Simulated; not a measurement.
# Bi on Zr(0001), fcc start, 2x2 cell: photoemission fingerprints, part 2 of 4

Aim: how the adsorbate changes the work function, the valence spectrum and the core levels in Bi on Zr(0001), fcc start, 2x2 cell.

DFT, PBE, plane-wave PAW, default files, scalar-relativistic.

So far: The structure; The clean face.

## Step 2: The clean face (continued)

From the Fermi level. Table of planar mean, electrostatic potential by z:

z (Å), planar mean, electrostatic potential (eV) and a bar from the least value:
```
      0.0        4.2 ##############################
      0.5        4.2 ##############################
      1.0        4.2 ##############################
      1.5        4.2 ##############################
      2.0        4.2 ##############################
      2.5        4.2 ##############################
      3.0        4.2 ##############################
      3.5        4.2 ##############################
      4.0        4.2 ##############################
      4.5        4.1 ##############################
      5.0        3.9 ##############################
      5.5        3.4 #############################
      6.0        2.0 ###########################
      6.5       -1.8 ######################
      7.0      -11.4 #########
      7.5      -18.0 
      8.0      -11.0 ##########
      8.5       -1.5 ######################
      9.0       -0.8 #######################
      9.5       -8.9 ############
     10.0      -17.6 #
     10.5      -12.9 #######
     11.0       -2.5 #####################
     11.5        0.1 #########################
     12.0       -5.1 #################
     12.5      -15.8 ###
     13.0      -15.9 ###
     13.5       -5.5 #################
     14.0       -1.1 #######################
     14.5       -6.5 ################
     15.0      -16.7 ##
     15.5      -15.4 ####
     16.0       -4.7 ##################
     16.5        0.9 ##########################
     17.0        3.0 ############################
     17.5        3.8 #############################
     18.0        4.0 ##############################
     18.5        4.1 ##############################
     19.0        4.1 ##############################
     19.5        4.2 ##############################
     20.0        4.2 ##############################
     20.5        4.2 ##############################
     21.0        4.2 ##############################
     21.5        4.2 ##############################
     22.0        4.2 ##############################
     22.5        4.2 ##############################
```

The spectra weight each projected shell by its atomic cross section (Dirac–Hartree–Slater) and angular factor, for unpolarised light with the analyser at 90° from the beam. Broadening, on top of any smearing of the DOS itself: a Gaussian of 0.1 eV and a Lorentzian of 0.1 eV plus 0.05 times the binding energy (full widths), Fermi edge at 20 K. Each atom is damped by exp[−depth/(λ cos θ)], θ = 45° from the normal, λ from the universal curve. Curves are cut 10 eV under the photon energy, above any shell that the free atom's threshold puts out of reach, or at the lower edge of the window: 11.2 eV at 21.2 eV, 29.1 eV at 40.8 eV, 29.1 eV at 1486.7 eV, 29.1 eV at 2150 eV and 29.1 eV at 8047.8 eV. Dipole terms alone, which is rough above 3 keV; no background, satellites or final-state effects.

Share of each shell in the spectrum's area (%), by photon energy:

```csv
shell,21.2 eV,40.8 eV,1486.7 eV,2150 eV,8047.8 eV
Zr 5s,0.2,0.4,1.4,1.6,3.8
Zr 4p,0.0,71.9,87.7,90.6,94.1
Zr 4d,99.7,27.7,10.8,7.7,2.1
```

Cross sections used, in Mb an electron:

```
shell  21.2 eV  40.8 eV  1486.7 eV  2150 eV  8047.8 eV
Zr 5s    0.033    0.038     2.2e-4   1.1e-4     7.7e-6
Zr 4p        -      1.0     0.0024   0.0011     3.5e-5
Zr 4d      5.5     0.79     5.6e-4   1.8e-4     1.5e-6
```

At the Fermi level the DOS is 7.38 states/eV a cell, and on the broadened curves Zr 4d holds 86 % of the total there.

## Step 3: Relaxation

System of this step: Zr16Bi. The cell holds 17 atoms: 1 Bi and 16 Zr. Its edges and angles: a = 6.460 Å, b = 6.460 Å, c = 24.605 Å, α = 90.0°, β = 90.0°, γ = 60.0°. It derives from Zr. How the cell was made: adsorbate; added: Bi; site: fcc; coverage 0.25 monolayer; cell: 2x2; on one face. Regions: ad, 1 atom (1 Bi); L1, 4 atoms (4 Zr); L2, 4 atoms (4 Zr); L3, 4 atoms (4 Zr); rest, 4 atoms (4 Zr). Vacuum lies along c.

The cut or typed positions aren't at rest, and spectra shift with geometry, so the relaxation comes first. 8 atoms are held to stand for the bulk. A dipole correction cancels the field between unlike faces.

File input.yaml:

```yaml
crystal:
  lattice:
    - [6.46, 0.0, 0.0]
    - [3.23, 5.5945241084, 0.0]
    - [0.0, 0.0, 24.605]
  atoms:
    - { symbol: Bi, position: [0.168706861, 0.166666667, 0.695183906] }
    - { symbol: Zr, position: [0.0, 0.0, 0.619995936] }
    - { symbol: Zr, position: [0.5, 0.0, 0.619995936] }
    - { symbol: Zr, position: [0.0, 0.5, 0.619995936] }
    - { symbol: Zr, position: [0.5, 0.5, 0.619995936] }
    - { symbol: Zr, position: [0.833333333, 0.333333333, 0.514935989] }
    - { symbol: Zr, position: [0.333333333, 0.333333333, 0.514935989] }
    - { symbol: Zr, position: [0.833333333, 0.833333333, 0.514935989] }
    - { symbol: Zr, position: [0.333333333, 0.833333333, 0.514935989] }
    - { symbol: Zr, position: [0.0, 0.0, 0.409876041] }
    - { symbol: Zr, position: [0.5, 0.0, 0.409876041] }
    - { symbol: Zr, position: [0.0, 0.5, 0.409876041] }
    - { symbol: Zr, position: [0.5, 0.5, 0.409876041] }
    - { symbol: Zr, position: [0.833333333, 0.333333333, 0.304816094] }
    - { symbol: Zr, position: [0.333333333, 0.333333333, 0.304816094] }
    - { symbol: Zr, position: [0.833333333, 0.833333333, 0.304816094] }
    - { symbol: Zr, position: [0.333333333, 0.833333333, 0.304816094] }
kpoints:
  mp_grid: { grid: [6, 6, 1] }
scf:
  occupations: { method: fermi_dirac, width: 0.05 }
  n_extra_bands: 14
hamiltonian:
  xc: pbe
  pseudopotentials: { kind: paw }
output:
  forces: true
  write_potential: true
  volumetric_format: []
efield:
  axis: 3
  dipole_correction: true
relax:
  f_tol: 0.03
  max_steps: 45
  constraints: [{ sites: [9, 10, 11, 12, 13, 14, 15, 16] }]
```

Command:

```bash
dft run input.yaml --threads 8 --pin off --max-ram 20480MiB --backend cpu --events-out ev --progress --plain --runs-dir out
```

Numbers of over 12 decimals in the logs are rounded to 6 here.

Output:

```text
[...]
Crystal: 17 atoms, lattice volume = 889.240 Å³
Basis set: ecut = 420 eV, 17399 PW (Γ), exchange–correlation on 90×90×360 points (8 copies of the dense FFT grid, shifted against one another)
Bands: 118, of which v1, the nominal top of the filled ones, is band 104 counted from 1 (103 counted from 0)
Symmetry: 1 space group operations
[...]
k-points: 20 of 36 (time reversal used)
[...]
SCF iter   1: F=—  HF=-79330.419613 eV  |F-HF|=—  |Δ(HF+E_count)|=         —  Δρ=5.14e-3  dr2=2.91e0  ethr=1.77e-3  p=-0.025 e·Å  D=-5.12e-3 V/Å  ΔV_dip=0.13 eV  dr2_dipole=4.93e-1  V_vac-E_F(+/−)=4.29/4.17 eV  ⟨swp⟩=8.9  Hψ=10866  notcnv=0
[...]
SCF iter   6: F=-79330.349780 eV  HF=-79330.349784 eV  |F-HF|=4.00e-6  |Δ(HF+E_count)|=   1.27e-6  Δρ=1.63e-5  dr2=6.61e-6  ethr=1.09e-8  p=-0.046 e·Å  D=-9.38e-3 V/Å  ΔV_dip=0.23 eV  dr2_dipole=7.11e-7  V_vac-E_F(+/−)=4.42/4.19 eV  ⟨swp⟩=14.2  Hψ=28186  notcnv=0
[...]
SCF 1 converged in 6 iterations: F = -79330.349780 eV  dr2 = 6.61e-6
[...]
relax step   1: F+E_penalty+E_count = -79330.34977991 eV  Δ(F+E_penalty+E_count) = +0.000e0 eV  max|allowed force component| = 6.219e0 eV/Å  Δτ_max = 0.0000 Å  (6 SCF iters, dr2 threshold 2.25e-5 eV, accepted)
[...]
SCF iter   5: F=-79331.648922 eV  HF=-79331.648942 eV  |F-HF|=1.96e-5  |Δ(HF+E_count)|=   6.72e-5  Δρ=4.57e-5  dr2=3.87e-5  ethr=4.83e-8  p=-0.083 e·Å  D=-1.70e-2 V/Å  ΔV_dip=0.42 eV  dr2_dipole=4.31e-8  V_vac-E_F(+/−)=4.60/4.18 eV  ⟨swp⟩=12.8  Hψ=27923  notcnv=0
[...]
SCF 2 converged in 5 iterations: F = -79331.648922 eV  dr2 = 3.87e-5
relax step   2: F+E_penalty+E_count = -79331.64892190 eV  Δ(F+E_penalty+E_count) = -1.299e0 eV  max|allowed force component| = 1.705e0 eV/Å  Δτ_max = 0.1950 Å  (5 SCF iters, dr2 threshold 1.00e-4 eV, accepted)
[...]
SCF iter   5: F=-79331.890101 eV  HF=-79331.890111 eV  |F-HF|=1.02e-5  |Δ(HF+E_count)|=   2.93e-5  Δρ=3.88e-5  dr2=2.53e-5  ethr=4.83e-8  p=-0.081 e·Å  D=-1.65e-2 V/Å  ΔV_dip=0.41 eV  dr2_dipole=3.91e-6  V_vac-E_F(+/−)=4.58/4.18 eV  ⟨swp⟩=12.5  Hψ=27259  notcnv=0
[...]
SCF 3 converged in 5 iterations: F = -79331.890101 eV  dr2 = 2.53e-5
relax step   3: F+E_penalty+E_count = -79331.89010098 eV  Δ(F+E_penalty+E_count) = -2.412e-1 eV  max|allowed force component| = 2.766e-1 eV/Å  Δτ_max = 0.2000 Å  (5 SCF iters, dr2 threshold 1.00e-4 eV, accepted)
[...]
relax step   4: F+E_penalty+E_count = -79331.90384059 eV  Δ(F+E_penalty+E_count) = -1.374e-2 eV  max|allowed force component| = 2.553e-2 eV/Å  Δτ_max = 0.0397 Å  (5 SCF iters, dr2 threshold 4.78e-6 eV, accepted)
[...]
SCF iter   4: F=-79331.903843 eV  HF=-79331.903843 eV  |F-HF|=4.26e-9  |Δ(HF+E_count)|=   2.25e-8  Δρ=6.60e-7  dr2=8.72e-9  ethr=4.83e-11  p=-0.078 e·Å  D=-1.58e-2 V/Å  ΔV_dip=0.39 eV  dr2_dipole=1.34e-9  V_vac-E_F(+/−)=4.56/4.18 eV  ⟨swp⟩=9.3  Hψ=21211  notcnv=0
[...]
SCF 5 converged in 4 iterations: F = -79331.903843 eV  dr2 = 8.72e-9
relax step   5: F+E_penalty+E_count = -79331.90384293 eV  Δ(F+E_penalty+E_count) = -2.343e-6 eV  max|allowed force component| = 2.545e-2 eV/Å  Δτ_max = 0.0000 Å  (4 SCF iters, accepted)
NSCF: frozen V_eff on 20 k-points
[...]
SCF converged after 4 iterations
Free energy (F): -79331.903843 eV
[...]
Internal energy: -79331.694996 eV  (E = F + TS)
E sigma→0 (E₀):  -79331.799419 eV
Entropy (-TS):   -0.208847 eV (-12.285 meV/atom)
Fermi energy:    3.953636 eV
Dipole field:    D = -0.015808 V/Å  (p = -0.077683 e·Å, saw-weighted, corrected)
Work function:   Φ+ = 4.5648 eV   Φ− = 4.1756 eV
[...]
--- Forces (eV/Å), atoms counted from 1 ---
  atom   1  Bi    -0.00030666     0.00006181     0.01991919
  atom   2  Zr     0.00112359    -0.00025945     0.00337821
  atom   3  Zr    -0.00163402     0.00195252     0.00400112
  atom   4  Zr     0.00166115    -0.00165234     0.00366460
  atom   5  Zr    -0.00296030    -0.00008499    -0.00855620
  atom   6  Zr    -0.02111333     0.01341354     0.00460942
  atom   7  Zr     0.02294322     0.01197320     0.00524942
  atom   8  Zr    -0.00014088     0.00000578    -0.01597856
  atom   9  Zr     0.00216220    -0.02545254     0.00484923
  atom  10  Zr     0.06816970     0.04056123    -0.57777874
  atom  11  Zr    -0.06554134     0.03667166    -0.58318446
  atom  12  Zr    -0.00205491    -0.07724103    -0.58046267
  atom  13  Zr    -0.00004303     0.00001809    -0.35081802
  atom  14  Zr     0.03107323    -0.01830557     0.51980331
  atom  15  Zr    -0.03203752    -0.01811932     0.51927603
  atom  16  Zr    -0.00065543     0.00001054     0.51250330
  atom  17  Zr    -0.00064388     0.03644923     0.51952259
  max |Σ_I F_I| component: 2.35e-6 eV/Å
--- Band table (eV; the first three rows and the last of 20) ---
  k-point 0: bands = [... 100 lower, 4.1337, 4.1389, 4.3581, 4.5259, 4.6308, 4.6315, 4.6637, 4.7677, ... 10 higher]
  k-point 1: bands = [... 100 lower, 4.1294, 4.1740, 4.2455, 4.3161, 4.4019, 4.4094, 4.4805, 4.6091, ... 10 higher]
  k-point 2: bands = [... 100 lower, 3.8666, 3.9179, 3.9332, 4.0393, 4.0483, 4.1360, 4.1401, 4.2757, ... 10 higher]
  k-point 19: bands = [... 100 lower, 3.5853, 3.6342, 3.6572, 3.7536, 3.8386, 3.9364, 4.0834, 4.0875, ... 10 higher]
--- Relaxed structure (5 steps of the walk, 5 accepted, 0 SCFs on fresh bases) ---
  F+E_penalty+E_count = -79331.90384293 eV   max|allowed force component| = 2.545e-2 eV/Å
  atoms:
    - { symbol: Bi, position: [0.168644, 0.166657, 0.712849] }
    - { symbol: Zr, position: [-0.00353102, -0.00343571, 0.617030] }
    - { symbol: Zr, position: [0.507478, -0.00378377, 0.616751] }
    - { symbol: Zr, position: [-0.00370611, 0.507227, 0.616893] }
    - { symbol: Zr, position: [0.499508, 0.500012, 0.625316] }
    - { symbol: Zr, position: [0.824806, 0.337367, 0.518772] }
    - { symbol: Zr, position: [0.336933, 0.337420, 0.518621] }
    - { symbol: Zr, position: [0.833345, 0.833336, 0.514448] }
    - { symbol: Zr, position: [0.336905, 0.825242, 0.518695] }
    - { symbol: Zr, position: [0.0, 0.0, 0.409876041] }
    - { symbol: Zr, position: [0.5, 0.0, 0.409876041] }
    - { symbol: Zr, position: [0.0, 0.5, 0.409876041] }
    - { symbol: Zr, position: [0.5, 0.5, 0.409876041] }
    - { symbol: Zr, position: [0.833333, 0.333333333, 0.304816094] }
    - { symbol: Zr, position: [0.333333, 0.333333333, 0.304816094] }
    - { symbol: Zr, position: [0.833333, 0.833333333, 0.304816094] }
    - { symbol: Zr, position: [0.333333, 0.833333333, 0.304816094] }
```

Run time: 2.8 min. Hardware: 8 threads of Arm Neoverse V2, shared host; peak memory 4.4 GiB; 22 min of CPU time.

Step by step:

```csv
step,energy less that of the first step (eV),largest force component (eV/Å)
1,0.0000,6.2190
2,-1.2991,1.7054
3,-1.5403,0.2766
4,-1.5541,0.0255
5,-1.5541,0.0255
```

The atoms that moved most (Å):

```
atom      dx      dy      dz  length
 Bi1   0.000   0.000   0.435   0.435
 Zr5  -0.003   0.000   0.131   0.131
 Zr6  -0.042   0.023   0.094   0.106
 Zr9  -0.003  -0.045   0.092   0.103
 Zr7   0.036   0.023   0.091   0.100
 Zr3   0.036  -0.021  -0.080   0.090
 Zr4  -0.001   0.040  -0.076   0.086
 Zr2  -0.034  -0.019  -0.073   0.083
```

This step gave:

```yaml
free_energy: -79331.9038 eV
energy_at_zero_smearing: -79331.7994 eV
smearing_term_ts: 0.2088 eV
fermi_energy: 3.954 eV
symmetry_operations: 1
work_function_upper_face: 4.564 eV
work_function_lower_face: 4.176 eV
```

The relaxation ends 91 meV an atom lower, with a largest force component of 0.025 eV/Å on the free atoms. Between step 2 and this run (17 atoms) the value for the work function, upper face moves from 4.16 eV to 4.56 eV (+10 %).

## Step 4: Bands by layer

This is the main run. States are solved along the surface zone's path and weighed by where they lie along the normal, since photoemission sees the top layers. The cell holds 4 small cells, so the bands are unfolded.

File input.yaml:

```yaml
crystal:
  lattice:
    - [6.46, 0.0, 0.0]
    - [3.23, 5.5945241084, 0.0]
    - [0.0, 0.0, 24.605]
  atoms:
    - { symbol: Bi, position: [0.1686436032, 0.1666573047, 0.7128493837] }
    - { symbol: Zr, position: [-0.0035310213, -0.0034357093, 0.6170296184] }
    - { symbol: Zr, position: [0.5074777587, -0.0037837708, 0.6167509077] }
    - { symbol: Zr, position: [-0.0037061144, 0.5072269821, 0.6168927138] }
    - { symbol: Zr, position: [0.4995075664, 0.5000119625, 0.6253156564] }
    - { symbol: Zr, position: [0.8248063541, 0.3373670374, 0.5187716834] }
    - { symbol: Zr, position: [0.3369328871, 0.3374200554, 0.5186205775] }
    - { symbol: Zr, position: [0.8333450465, 0.8333363291, 0.514448418] }
    - { symbol: Zr, position: [0.336905486, 0.8252423588, 0.5186945136] }
    - { symbol: Zr, position: [0.0, 0.0, 0.409876041] }
    - { symbol: Zr, position: [0.5, 0.0, 0.409876041] }
    - { symbol: Zr, position: [0.0, 0.5, 0.409876041] }
    - { symbol: Zr, position: [0.5, 0.5, 0.409876041] }
    - { symbol: Zr, position: [0.833333333, 0.333333333, 0.304816094] }
    - { symbol: Zr, position: [0.333333333, 0.333333333, 0.304816094] }
    - { symbol: Zr, position: [0.833333333, 0.833333333, 0.304816094] }
    - { symbol: Zr, position: [0.333333333, 0.833333333, 0.304816094] }
kpoints:
  mp_grid: { grid: [6, 6, 1] }
scf:
  occupations: { method: fermi_dirac, width: 0.05 }
  n_extra_bands: 25
hamiltonian:
  xc: pbe
  pseudopotentials: { kind: paw }
output:
  forces: true
  write_potential: true
  volumetric_format: []
  dos:
    projected:
      site_lists:
        adsorbate: [0]
        layer_1: [1, 2, 3, 4]
        layer_2: [5, 6, 7, 8]
        layer_3: [9, 10, 11, 12]
        other_layers: [13, 14, 15, 16]
    de: 0.05
    e_range: [-30, 12]
    method: { smearing: { sigma: 0.15, scheme: gaussian } }
  eigenstates:
    kpoints:
      - [0.33333333, -0.33333333, 0.0]
      - [0.25, -0.375, 0.0]
      - [0.16666667, -0.41666667, 0.0]
      - [0.08333333, -0.45833333, 0.0]
      - [0.0, 0.5, 0.0]
      - [-0.08333333, 0.45833333, 0.0]
      # [... 29 more points ...]
      - [0.25, 0.5, 0.0]
      - [0.29166667, -0.41666667, 0.0]
    e_range: [-8.0, 4.0]
    unfold:
      supercell_matrix: [[2, 0, 0], [0, 2, 0], [0, 0, 1]]
      layers:
        axis: 3
        edges: [0.142248, 0.433344, 0.433444, 0.571943, 0.572043, 0.875416]
efield:
  axis: 3
  dipole_correction: true
```

Output:

```text
[...]
Crystal: 17 atoms, lattice volume = 889.240 Å³
Basis set: ecut = 420 eV, 17399 PW (Γ), exchange–correlation on 90×90×360 points (8 copies of the dense FFT grid, shifted against one another)
Bands: 129, of which v1, the nominal top of the filled ones, is band 104 counted from 1 (103 counted from 0)
Symmetry: 1 space group operations
[...]
k-points: 20 of 36 (time reversal used)
[...]
SCF iter   1: F=—  HF=-79331.970947 eV  |F-HF|=—  |Δ(HF+E_count)|=         —  Δρ=5.28e-3  dr2=3.27e0  ethr=1.77e-3  p=-0.049 e·Å  D=-9.97e-3 V/Å  ΔV_dip=0.25 eV  dr2_dipole=7.94e-1  V_vac-E_F(+/−)=4.42/4.17 eV  ⟨swp⟩=8.8  Hψ=11629  notcnv=0  defer=1
[...]
SCF iter   9: F=-79331.903842 eV  HF=-79331.903842 eV  |F-HF|=1.10e-8  |Δ(HF+E_count)|=   2.06e-8  Δρ=7.50e-7  dr2=1.95e-8  ethr=4.83e-11  p=-0.078 e·Å  D=-1.58e-2 V/Å  ΔV_dip=0.39 eV  dr2_dipole=7.06e-11  V_vac-E_F(+/−)=4.56/4.18 eV  ⟨swp⟩=10.1  Hψ=18465  notcnv=0
[...]
SCF 1 converged in 9 iterations: F = -79331.903842 eV  dr2 = 1.95e-8
[...]
efield: sawtooth ramp at fractional position 0.9588 (kept from the solve that this one continues, or follows in the run), width 0.1000; the density the first Hamiltonian is built on has a dipole p = -0.078 e·Å; the dipole correction subtracts the counter field D = -1.58e-2 V/Å, which shifts the + side's vacuum level by +0.39 eV against the − side's; the planar-averaged density in the ramp window peaks in size at 1.9e-5 e/Å³
[...]
SCF converged after 9 iterations
Free energy (F): -79331.903842 eV
[...]
Internal energy: -79331.694994 eV  (E = F + TS)
E sigma→0 (E₀):  -79331.799418 eV
Entropy (-TS):   -0.208848 eV (-12.285 meV/atom)
Fermi energy:    3.950245 eV
Dipole field:    D = -0.015809 V/Å  (p = -0.077689 e·Å, saw-weighted, corrected)
Work function:   Φ+ = 4.5647 eV   Φ− = 4.1755 eV
[...]
--- Forces (eV/Å), atoms counted from 1 ---
  atom   1  Bi    -0.00030373     0.00006288     0.01992176
  atom   2  Zr     0.00115524    -0.00024206     0.00335309
  atom   3  Zr    -0.00166618     0.00198984     0.00397420
  atom   4  Zr     0.00167816    -0.00169829     0.00363766
  atom   5  Zr    -0.00297634    -0.00009313    -0.00853701
  atom   6  Zr    -0.02107955     0.01339513     0.00460813
  atom   7  Zr     0.02290964     0.01195254     0.00525754
  atom   8  Zr    -0.00014313     0.00000559    -0.01597542
  atom   9  Zr     0.00216423    -0.02541356     0.00484920
  atom  10  Zr     0.06818361     0.04057008    -0.57774042
  atom  11  Zr    -0.06555539     0.03667832    -0.58314512
  atom  12  Zr    -0.00205688    -0.07725703    -0.58042458
  atom  13  Zr    -0.00004086     0.00001845    -0.35079755
  atom  14  Zr     0.03107807    -0.01831012     0.51979686
  atom  15  Zr    -0.03204237    -0.01811875     0.51926783
  atom  16  Zr    -0.00065106     0.00000951     0.51248736
  atom  17  Zr    -0.00064834     0.03645397     0.51951558
  max |Σ_I F_I| component: 4.91e-5 eV/Å
--- Band table (eV; the first three rows and the last of 20) ---
  k-point 0: bands = [... 100 lower, 4.1303, 4.1355, 4.3547, 4.5225, 4.6275, 4.6281, 4.6603, 4.7643, ... 21 higher]
  k-point 1: bands = [... 100 lower, 4.1260, 4.1706, 4.2421, 4.3127, 4.3985, 4.4060, 4.4771, 4.6058, ... 21 higher]
  k-point 2: bands = [... 100 lower, 3.8632, 3.9145, 3.9299, 4.0359, 4.0449, 4.1326, 4.1367, 4.2723, ... 21 higher]
  k-point 19: bands = [... 100 lower, 3.5819, 3.6308, 3.6538, 3.7502, 3.8352, 3.9330, 4.0800, 4.0841, ... 21 higher]
```

Elapsed: 3.2 min, on 8 threads; peak memory 6.9 GiB.

The column dr2 measures how far the density is from self-consistency, as an energy; F and HF (Harris–Foulkes) agree once it is small.

Numbers from this step:

| Property | Result |
| --- | --- |
| Fermi energy | 3.950 eV |
| share of occupied states in no projected shell | 0.0067 of the occupied states in the window |
| DOS at the Fermi level | 25.58 states/eV/cell |
| work function, upper face | 4.565 eV |
| work function, lower face | 4.175 eV |

A(k,E), total over k along the path and E. Zero: Fermi level.

Values in eV⁻¹, 12 rows by 16 columns, each cell a mean:
```
1.0 1.8 2.9 2.6 3.7 6.5 7.8 7.4 5.4 3.1 3.2 3.7 3.2 3.1 2.0 1.0
4.0 3.7 3.0 2.7 3.4 4.9 5.0 5.0 4.4 3.1 3.0 2.3 2.1 2.7 3.4 4.0
3.8 3.8 3.4 3.5 3.7 2.3 1.7 1.8 2.9 3.4 2.2 1.7 1.7 2.0 3.4 3.8
5.2 4.0 3.9 3.5 1.5 0.5 0.3 0.4 0.8 2.0 2.8 2.5 2.3 2.5 3.5 5.1
2.3 3.4 2.8 1.9 1.4 0.4 0.3 0.3 0.7 1.7 2.2 2.4 2.4 3.0 3.5 2.3
0.3 0.4 1.3 1.5 1.4 1.6 1.1 1.3 1.7 1.4 2.1 3.0 3.3 2.4 0.7 0.3
0.1 0.1 0.2 1.0 1.2 1.1 1.4 1.3 1.1 1.3 0.9 0.4 0.3 0.2 0.1 0.1
0.1 0.1 0.1 0.2 1.0 1.1 1.2 1.2 1.1 0.7 0.1 0.1 0.1 0.1 0.1 0.1
0.0 0.0 0.0 0.1 0.2 0.9 1.1 1.1 0.6 0.1 0.1 0.1 0.1 0.1 0.0 0.0
0.0 0.0 0.0 0.0 0.1 0.1 0.2 0.2 0.1 0.0 0.0 0.0 0.0 0.0 0.0 0.0
0.0 0.0 0.0 0.0 0.0 0.0 0.1 0.0 0.0 0.0 0.0 0.0 0.0 0.0 0.0 0.0
0.0 0.0 0.0 0.0 0.0 0.0 0.0 0.0 0.0 0.0 0.0 0.0 0.0 0.0 0.0 0.0
```
Columns: k along the path (Å⁻¹) from 0 to 3.07; rows upwards: E (eV) from -7.7 to 1.50.

[end of part 2 of 4]

[Logs are printed without paths, hosts, clocks, repeated set-up lines and the standing remarks that a program may print on its own settings, such as how far it seeks lower states.]

[Hosts, paths, dates, database ids (printed as entryN), source tags and the programs' standing remarks are cut or masked in the printed files.]

[Maps of the electrostatic potential energy from the program leave out the sawtooth potential of an applied field or a dipole correction, so their vacuum need not be flat; work functions include it.]
